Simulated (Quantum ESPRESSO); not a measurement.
## CdS (Greenockite): modes at Γ and the response to a field

Aim: the zone-centre modes of CdS (Greenockite).

Method: DFT LDA, scalar-relativistic, plane waves, GBRV ultrasoft pseudopotentials, in Quantum ESPRESSO 7.5.

The database entry behind the starting cell differs from later determinations by our own check (about 0.35 % long), so it need not match the best structure at ambient conditions.

### Step 1. The starting structure

Symmetry: P6_3mc, No. 186, hexagonal system. Conventional cell: a = 4.150 Å, b = 4.150 Å, c = 6.737 Å, α = 90.00°, β = 90.00°, γ = 120.00°. Nearest to Cd lie 4 S at 2.53 to 2.54 Å. S has 4 Cd at 2.53 to 2.54 Å nearest. Farther neighbours and most contacts between anions are not listed.

As a file:

```cif
data_structure
_symmetry_space_group_name_H-M 'P 1'
_symmetry_Int_Tables_number 1
_cell_length_a 4.1500
_cell_length_b 4.1500
_cell_length_c 6.7370
_cell_angle_alpha 90.000
_cell_angle_beta 90.000
_cell_angle_gamma 120.000
_cell_volume 100.48
loop_
_atom_site_label
_atom_site_type_symbol
_atom_site_fract_x
_atom_site_fract_y
_atom_site_fract_z
_atom_site_occupancy
Cd1 Cd 0.33333 0.66667 0.00000 1
Cd2 Cd 0.66667 0.33333 0.50000 1
S3 S 0.33333 0.66667 0.37500 1
S4 S 0.66667 0.33333 0.87500 1
```

### Step 2. A probe with smearing

Before anything dear is run, a loose run with smearing shows whether this is a metal and how far the cell is from rest.

Input file probe.in:

```
&control
   calculation = 'scf'
   prefix = 'x'
   outdir = './tmp'
   pseudo_dir = './pseudo'
   tprnfor = .true.
   tstress = .true.
   verbosity = 'high'
/
&system
   ibrav = 4
   celldm(1) = 7.84236342
   celldm(3) = 1.62337349
   nat = 4
   ntyp = 2
   ecutwfc = 40.0
   ecutrho = 240.0
   occupations = 'smearing'
   smearing = 'gaussian'
   degauss = 0.01
/
&electrons
   conv_thr = 1.0d-07
   mixing_beta = 0.7
   electron_maxstep = 100
/
ATOMIC_SPECIES
 Cd    112.4140  Cd.upf
 S      32.0600  S.upf
ATOMIC_POSITIONS crystal
 Cd     0.333333333   0.666666667   0.000000000
 Cd     0.666666667   0.333333333   0.500000000
 S      0.333333333   0.666666667   0.375000000
 S      0.666666667   0.333333333   0.875000000
K_POINTS automatic
 6 6 4 0 0 0
```

Launch:

```
$ OMP_NUM_THREADS=1 mpirun -n 4 pw.x -nk 4 -in probe.in > probe.out
```

What it wrote:

```text
[banners, grids, parts of the stress and lines that vanish by symmetry left out]
Program PWSCF v.7.5
     bravais-lattice index     =            4
     lattice parameter (alat)  =       7.8424  a.u.
[...]
kinetic-energy cutoff     =      40.0000  Ry
     charge density cutoff     =     240.0000  Ry
     scf convergence threshold =      1.0E-07
[...]
Exchange-correlation=  SLA  PZ   NOGX NOGC
                           (   1   1   0   0   0   0   0)
[...]
12 Sym. Ops. (no inversion) found ( 6 have fractional translation)
[...]
(     0          1          0      )
                  (     0          0          1      )
[...]
(  0.0000000  1.0000000  0.0000000 )
                  (  0.0000000  0.0000000  1.0000000 )
[...]
(     0         -1          0      )       (  0.0000000 )
[...]
(     0          0          1      )
[...]
( -0.8660254 -0.5000000  0.0000000 )
                  (  0.0000000  0.0000000  1.0000000 )
[...]
number of k points=    21  Gaussian smearing, width (Ry)=  0.0100
[...]
End of self-consistent calculation
[...]
the Fermi energy is     5.6330 ev
!    total energy              =    -277.39239443 Ry
[...]
convergence has been achieved in   8 iterations
[...]
atom    1 type  1   force =     0.00000000    0.00000000   -0.00239359
     atom    2 type  1   force =     0.00000000    0.00000000   -0.00239359
     atom    3 type  2   force =    -0.00000000    0.00000000    0.00239359
     atom    4 type  2   force =     0.00000000    0.00000000    0.00239359
[...]
Total force =     0.004787     Total SCF correction =     0.000053
[...]
total   stress  (Ry/bohr**3)                   (kbar)     P=      -30.39
[...]
XML data file, charge density, pseudopotentials, collected wavefunctions

   JOB DONE.
```

Elapsed: 28 s, on 4 MPI ranks of Intel Xeon at 2.50GHz (Skylake/Cascade Lake), shared host.

Numbers from this step:

- volume per atom: 25.12 Å³
- pressure: -3.039 GPa
- gap on the k-mesh: 0.8780 eV

A gap of 0.88 eV opens on this mesh, so the crystal is taken as an insulator; the start stands at -3.0 GPa.

### Step 3. Relaxing the cell and atoms

The relaxation runs at a cutoff a fifth above that of the response, since stress converges more slowly with the basis than frequencies do. Forces and stress are brought to rest with tight thresholds.

Input file relax.in:

```
&control
   calculation = 'vc-relax'
   prefix = 'x'
   outdir = './tmp'
   pseudo_dir = './pseudo'
   tprnfor = .true.
   tstress = .true.
   forc_conv_thr = 2.0d-05
   etot_conv_thr = 1.0d-07
   nstep = 40
/
&system
   ibrav = 4
   celldm(1) = 7.84236342
   celldm(3) = 1.62337349
   nat = 4
   ntyp = 2
   ecutwfc = 48
   ecutrho = 288.0
   occupations = 'fixed'
   nbnd = 20
/
&electrons
   conv_thr = 1.0d-11
   mixing_beta = 0.7
   electron_maxstep = 100
/
&ions
/
&cell
   press_conv_thr = 0.2
/
ATOMIC_SPECIES
 Cd    112.4140  Cd.upf
 S      32.0600  S.upf
ATOMIC_POSITIONS crystal
 Cd     0.333333333   0.666666667   0.000000000
 Cd     0.666666667   0.333333333   0.500000000
 S      0.333333333   0.666666667   0.375000000
 S      0.666666667   0.333333333   0.875000000
K_POINTS automatic
 6 6 4 0 0 0
```

Launch:

```
$ OMP_NUM_THREADS=1 mpirun -n 4 pw.x -nk 4 -in relax.in > relax.out
```

What it wrote:

```text
[banners, grids, parts of the stress and lines that vanish by symmetry left out]
[banner, memory and clock lines left out]
Program PWSCF v.7.5

[...]
kinetic-energy cutoff     =      48.0000  Ry
     charge density cutoff     =     288.0000  Ry
     scf convergence threshold =      1.0E-11
[...]
energy convergence thresh.=      1.0E-07
     force convergence thresh. =      2.0E-05
     press convergence thresh. =      2.0E-01
     Exchange-correlation=  SLA  PZ   NOGX NOGC
                           (   1   1   0   0   0   0   0)
[...]
12 Sym. Ops. (no inversion) found ( 6 have fractional translation)
[...]
number of k points=    21
[...]
End of self-consistent calculation
[...]
highest occupied, lowest unoccupied level (ev):     5.1866    6.0646
!    total energy              =    -277.39335055 Ry
[...]
convergence has been achieved in  16 iterations
[...]
atom    1 type  1   force =     0.00000000   -0.00000000   -0.00240116
     atom    2 type  1   force =    -0.00000000   -0.00000000   -0.00240116
     atom    3 type  2   force =     0.00000000    0.00000000    0.00240116
     atom    4 type  2   force =    -0.00000000   -0.00000000    0.00240116
     Total force =     0.004802     Total SCF correction =     0.000000
[...]
total   stress  (Ry/bohr**3)                   (kbar)     P=      -29.99
[...]
number of bfgs steps    =   0
[...]
CELL_PARAMETERS (alat=  7.84236342)
[...]
ATOMIC_POSITIONS (crystal)
Cd               0.3333333330        0.6666666670       -0.0001886059
Cd               0.6666666670        0.3333333330        0.4998113941
S                0.3333333330        0.6666666670        0.3751886059
S                0.6666666670        0.3333333330        0.8751886059
[...]
New effective cutoffs (rho, wfc):  290.96   48.52
[...]
End of self-consistent calculation
[...]
highest occupied, lowest unoccupied level (ev):     5.3842    6.2961
!    total energy              =    -277.39519388 Ry
[...]
convergence has been achieved in   7 iterations
[...]
atom    1 type  1   force =     0.00000000   -0.00000000   -0.00174359
     atom    2 type  1   force =     0.00000000   -0.00000000   -0.00174359
     atom    3 type  2   force =    -0.00000000    0.00000000    0.00174359
     atom    4 type  2   force =    -0.00000000    0.00000000    0.00174359
     Total force =     0.003487     Total SCF correction =     0.000006
[...]
total   stress  (Ry/bohr**3)                   (kbar)     P=      -21.81
[...]
number of bfgs steps    =   1
[...]
CELL_PARAMETERS (alat=  7.84236342)
[...]
ATOMIC_POSITIONS (crystal)
[...]
New effective cutoffs (rho, wfc):  295.78   49.33
[...]
End of self-consistent calculation
[...]
highest occupied, lowest unoccupied level (ev):     5.6894    6.6513
!    total energy              =    -277.39678852 Ry
[...]
convergence has been achieved in   9 iterations
[...]
atom    1 type  1   force =    -0.00000000   -0.00000000   -0.00056090
     atom    2 type  1   force =     0.00000000   -0.00000000   -0.00056090
     atom    3 type  2   force =    -0.00000000   -0.00000000    0.00056090
     atom    4 type  2   force =    -0.00000000    0.00000000    0.00056090
     Total force =     0.001122     Total SCF correction =     0.000010
[...]
!    total energy              =    -277.39702706 Ry
[...]
convergence has been achieved in   6 iterations
[...]
Total force =     0.000172     Total SCF correction =     0.000004
[...]
total   stress  (Ry/bohr**3)                   (kbar)     P=       -0.02
[...]
number of bfgs steps    =   5
[...]
New effective cutoffs (rho, wfc):  298.51   49.78
[...]
highest occupied, lowest unoccupied level (ev):     5.8650    6.8544
!    total energy              =    -277.39702710 Ry
[...]
convergence has been achieved in   7 iterations
[...]
Total force =     0.000119     Total SCF correction =     0.000000
[...]
total   stress  (Ry/bohr**3)                   (kbar)     P=       -0.01
[...]
number of bfgs steps    =   6
[...]
New effective cutoffs (rho, wfc):  298.52   49.79
[...]
highest occupied, lowest unoccupied level (ev):     5.8654    6.8547
!    total energy              =    -277.39702713 Ry
[...]
convergence has been achieved in   7 iterations
[...]
Total force =     0.000047     Total SCF correction =     0.000000
[...]
total   stress  (Ry/bohr**3)                   (kbar)     P=        0.00
[...]
number of bfgs steps    =   7
[...]
CELL_PARAMETERS (alat=  7.84236342)
[...]
ATOMIC_POSITIONS (crystal)
[...]
New effective cutoffs (rho, wfc):  298.54   49.79
[...]
End of self-consistent calculation
[...]
highest occupied, lowest unoccupied level (ev):     5.8657    6.8550
!    total energy              =    -277.39702716 Ry
[...]
convergence has been achieved in   7 iterations
[...]
atom    1 type  1   force =    -0.00000000    0.00000000   -0.00001146
     atom    2 type  1   force =     0.00000000   -0.00000000   -0.00001146
     atom    3 type  2   force =    -0.00000000   -0.00000000    0.00001146
     atom    4 type  2   force =    -0.00000000   -0.00000000    0.00001146
     Total force =     0.000023     Total SCF correction =     0.000000
[...]
total   stress  (Ry/bohr**3)                   (kbar)     P=        0.01
[...]
bfgs converged in   9 scf cycles and   8 bfgs steps
[...]
End of BFGS Geometry Optimization
     Final enthalpy           =    -277.3970271633 Ry
     File ./tmp/x.bfgs deleted, as requested
[...]
CELL_PARAMETERS (alat=  7.84236342)
[...]
ATOMIC_POSITIONS (crystal)
[...]
S                0.3333333330        0.6666666670        0.3755530835
S                0.6666666670        0.3333333330        0.8755530835
[...]
Final scf calculation at the relaxed structure.
[...]
kinetic-energy cutoff     =      48.0000  Ry
     charge density cutoff     =     288.0000  Ry
     scf convergence threshold =      1.0E-13
[...]
press convergence thresh. =      2.0E-01
     Exchange-correlation=  SLA  PZ   NOGX NOGC
                           (   1   1   0   0   0   0   0)
[...]
12 Sym. Ops. (no inversion) found ( 6 have fractional translation)
[...]
number of k points=    21
[...]
c_bands:  1 eigenvalues not converged
[...]
c_bands:  1 eigenvalues not converged
[...]
End of self-consistent calculation
[...]
highest occupied, lowest unoccupied level (ev):     5.8657    6.8549
!    total energy              =    -277.39637562 Ry
[...]
convergence has been achieved in  19 iterations
[...]
atom    1 type  1   force =    -0.00000000    0.00000000   -0.00000889
     atom    2 type  1   force =     0.00000000   -0.00000000   -0.00000889
     atom    3 type  2   force =    -0.00000000   -0.00000000    0.00000889
     atom    4 type  2   force =     0.00000000   -0.00000000    0.00000889
     Total force =     0.000018     Total SCF correction =     0.000000
[...]
total   stress  (Ry/bohr**3)                   (kbar)     P=        1.58
[...]
XML data file, charge density, pseudopotentials, collected wavefunctions
```

Wall time 9.4 min (4 MPI ranks).

Step by step:

| step | energy less that of the first step (eV) | largest force (eV/Å) | pressure (GPa) | volume (Å³) |
| --- | --- | --- | --- | --- |
| 1 | 0.0000 | 0.0617 | -3.00 | 100.48 |
| 2 | -0.0251 | 0.0448 | -2.18 | 98.95 |
| 3 | -0.0468 | 0.0144 | -0.83 | 96.70 |
| 4 | -0.0500 | 0.0056 | 0.06 | 95.36 |
| 5 | -0.0500 | 0.0029 | 0.00 | 95.45 |
| 6 | -0.0500 | 0.0022 | 0.00 | 95.45 |
| 7 | -0.0500 | 0.0015 | 0.00 | 95.45 |
| 8 | -0.0500 | 0.0006 | 0.00 | 95.45 |
| 9 | -0.0500 | 0.0003 | 0.00 | 95.45 |
| 10 | -0.0412 | 0.0002 | 0.16 | 95.45 |

| conventional cell, symmetrised | before | after | change |
| --- | --- | --- | --- |
| a (Å) | 4.150 | 4.075 | -1.8 % |
| b (Å) | 4.150 | 4.075 | -1.8 % |
| c (Å) | 6.737 | 6.638 | -1.5 % |
| volume (Å³/atom) | 25.12 | 23.86 | -5.0 % |

The relaxed structure:

```xyz
4
Lattice="4.0748 0.0000 0.0000 -2.0374 3.5289 0.0000 0.0000 0.0000 6.6377" Properties=species:S:1:pos:R:3 pbc="T T T"
Cd    0.0000    2.3526   -0.0037
Cd    2.0374    1.1763    3.3152
S     0.0000    2.3526    2.4928
S     2.0374    1.1763    5.8117
```

The last row of the table of steps is pw.x's closing run on a basis chosen anew for the final cell, so its energy can jump.

Read from the output:

| Property | Result |
| --- | --- |
| volume per atom | 23.86 Å³ |
| pressure | 0.1577 GPa |
| gap on the k-mesh | 0.9892 eV |

The volume changes by -5.0 % from the cell with which this run began.

### Step 4. Relaxation

A variable-cell run keeps the plane waves of its start, so its end shows a stress on a fresh basis; a second run from that cell removes it.

relax.in: that of step 3 with these lines changed.

```diff
@@ -13,4 +13,4 @@
    ibrav = 4
-   celldm(1) = 7.84236342
-   celldm(3) = 1.62337349
+   celldm(1) = 7.70022053
+   celldm(3) = 1.62898088
    nat = 4
@@ -36,6 +36,6 @@
 ATOMIC_POSITIONS crystal
- Cd     0.333333333   0.666666667   0.000000000
- Cd     0.666666667   0.333333333   0.500000000
- S      0.333333333   0.666666667   0.375000000
- S      0.666666667   0.333333333   0.875000000
+ Cd     0.333333333   0.666666667  -0.000553084
+ Cd     0.666666667   0.333333333   0.499446916
+ S      0.333333333   0.666666667   0.375553084
+ S      0.666666667   0.333333333   0.875553084
 K_POINTS automatic
```

What it wrote:

```text
[banners, grids, parts of the stress and lines that vanish by symmetry left out]
[banner, memory and clock lines left out]
Program PWSCF v.7.5

[...]
kinetic-energy cutoff     =      48.0000  Ry
     charge density cutoff     =     288.0000  Ry
     scf convergence threshold =      1.0E-11
[...]
energy convergence thresh.=      1.0E-07
     force convergence thresh. =      2.0E-05
     press convergence thresh. =      2.0E-01
     Exchange-correlation=  SLA  PZ   NOGX NOGC
                           (   1   1   0   0   0   0   0)
[...]
12 Sym. Ops. (no inversion) found ( 6 have fractional translation)
[...]
number of k points=    21
[...]
End of self-consistent calculation
[...]
highest occupied, lowest unoccupied level (ev):     5.8657    6.8549
!    total energy              =    -277.39637562 Ry
[...]
convergence has been achieved in  15 iterations
[...]
atom    1 type  1   force =     0.00000000    0.00000000   -0.00000875
     atom    2 type  1   force =     0.00000000    0.00000000   -0.00000875
     atom    3 type  2   force =     0.00000000    0.00000000    0.00000875
     atom    4 type  2   force =     0.00000000    0.00000000    0.00000875
     Total force =     0.000018     Total SCF correction =     0.000000
[...]
total   stress  (Ry/bohr**3)                   (kbar)     P=        1.58
[...]
number of bfgs steps    =   0
[...]
CELL_PARAMETERS (alat=  7.70022053)
[...]
ATOMIC_POSITIONS (crystal)
Cd               0.3333333330        0.6666666670       -0.0005537817
Cd               0.6666666670        0.3333333330        0.4994462183
S                0.3333333330        0.6666666670        0.3755537817
S                0.6666666670        0.3333333330        0.8755537817
[...]
New effective cutoffs (rho, wfc):  287.79   47.97
[...]
End of self-consistent calculation
[...]
highest occupied, lowest unoccupied level (ev):     5.8548    6.8422
!    total energy              =    -277.39638025 Ry
[...]
convergence has been achieved in   6 iterations
[...]
atom    1 type  1   force =     0.00000000   -0.00000000   -0.00000516
     atom    2 type  1   force =     0.00000000   -0.00000000   -0.00000516
     atom    3 type  2   force =    -0.00000000    0.00000000    0.00000516
     atom    4 type  2   force =    -0.00000000    0.00000000    0.00000516
     Total force =     0.000010     Total SCF correction =     0.000001
[...]
total   stress  (Ry/bohr**3)                   (kbar)     P=        1.04
[...]
number of bfgs steps    =   1
[...]
CELL_PARAMETERS (alat=  7.70022053)
[...]
ATOMIC_POSITIONS (crystal)
[...]
New effective cutoffs (rho, wfc):  287.63   47.95
[...]
End of self-consistent calculation
[...]
highest occupied, lowest unoccupied level (ev):     5.8429    6.8283
!    total energy              =    -277.39638318 Ry
[...]
convergence has been achieved in   8 iterations
[...]
atom    1 type  1   force =    -0.00000000   -0.00000000   -0.00000186
     atom    2 type  1   force =    -0.00000000   -0.00000000   -0.00000186
     atom    3 type  2   force =     0.00000000    0.00000000    0.00000186
     atom    4 type  2   force =    -0.00000000   -0.00000000    0.00000186
     Total force =     0.000004     Total SCF correction =     0.000000
[...]
total   stress  (Ry/bohr**3)                   (kbar)     P=        0.46
[...]
number of bfgs steps    =   2
[...]
CELL_PARAMETERS (alat=  7.70022053)
[...]
ATOMIC_POSITIONS (crystal)
[...]
New effective cutoffs (rho, wfc):  287.49   47.92
[...]
End of self-consistent calculation
[...]
highest occupied, lowest unoccupied level (ev):     5.8332    6.8171
!    total energy              =    -277.39638471 Ry
[...]
convergence has been achieved in   8 iterations
[...]
atom    1 type  1   force =     0.00000000    0.00000000    0.00000172
     atom    2 type  1   force =    -0.00000000   -0.00000000    0.00000172
     atom    3 type  2   force =    -0.00000000   -0.00000000   -0.00000172
     atom    4 type  2   force =    -0.00000000   -0.00000000   -0.00000172
     Total force =     0.000003     Total SCF correction =     0.000000
[...]
total   stress  (Ry/bohr**3)                   (kbar)     P=       -0.00
[...]
number of bfgs steps    =   3
[...]
small trust_radius: resetting bfgs history
[...]
CELL_PARAMETERS (alat=  7.70022053)
[...]
ATOMIC_POSITIONS (crystal)
[...]
New effective cutoffs (rho, wfc):  287.49   47.92
[...]
End of self-consistent calculation
[...]
highest occupied, lowest unoccupied level (ev):     5.8333    6.8172
!    total energy              =    -277.39638471 Ry
[...]
convergence has been achieved in   3 iterations
[...]
atom    1 type  1   force =    -0.00000000   -0.00000000   -0.00000015
     atom    2 type  1   force =    -0.00000000   -0.00000000   -0.00000015
     atom    3 type  2   force =     0.00000000    0.00000000    0.00000015
     atom    4 type  2   force =     0.00000000    0.00000000    0.00000015
     Total force =     0.000000     Total SCF correction =     0.000001
[...]
total   stress  (Ry/bohr**3)                   (kbar)     P=       -0.00
[...]
bfgs converged in   5 scf cycles and   4 bfgs steps
[...]
End of BFGS Geometry Optimization
     Final enthalpy           =    -277.3963847100 Ry
     File ./tmp/x.bfgs deleted, as requested
[...]
CELL_PARAMETERS (alat=  7.70022053)
[...]
ATOMIC_POSITIONS (crystal)
[...]
S                0.3333333330        0.6666666670        0.3755548138
S                0.6666666670        0.3333333330        0.8755548138
[...]
Final scf calculation at the relaxed structure.
[...]
kinetic-energy cutoff     =      48.0000  Ry
     charge density cutoff     =     288.0000  Ry
     scf convergence threshold =      1.0E-13
[...]
press convergence thresh. =      2.0E-01
     Exchange-correlation=  SLA  PZ   NOGX NOGC
                           (   1   1   0   0   0   0   0)
[...]
12 Sym. Ops. (no inversion) found ( 6 have fractional translation)
[...]
number of k points=    21
[...]
End of self-consistent calculation
[...]
highest occupied, lowest unoccupied level (ev):     5.8333    6.8172
!    total energy              =    -277.39640536 Ry
[...]
convergence has been achieved in  17 iterations
[...]
atom    1 type  1   force =     0.00000000   -0.00000000    0.00000140
     atom    2 type  1   force =    -0.00000000    0.00000000    0.00000140
     atom    3 type  2   force =    -0.00000000    0.00000000   -0.00000140
     atom    4 type  2   force =     0.00000000   -0.00000000   -0.00000140
     Total force =     0.000003     Total SCF correction =     0.000000
[...]
total   stress  (Ry/bohr**3)                   (kbar)     P=       -0.06
[...]
XML data file, charge density, pseudopotentials, collected wavefunctions
```

Wall time 3.7 min (4 MPI ranks).

Little changed from the start: no atom moved by 0.005 Å and no cell edge by 0.1 %.

The last row of the table of steps is pw.x's closing run on a basis chosen anew for the final cell, so its energy can jump.

Read from the output:

- volume per atom: 23.92 Å³
- pressure: -0.006667 GPa
- gap on the k-mesh: 0.9839 eV

The volume changes by +0.2 % from the cell with which this run began.

[end of part 1 of 3]

[Host names and launcher messages were left out of these logs when they were recorded.]

[Logs are printed without paths, hosts, clocks, repeated set-up lines and the standing remarks that a program may print on its own settings, such as how far it seeks lower states.]

[Hosts, paths, dates, database ids (printed as entryN), source tags and the programs' standing remarks are cut or masked in the printed files.]
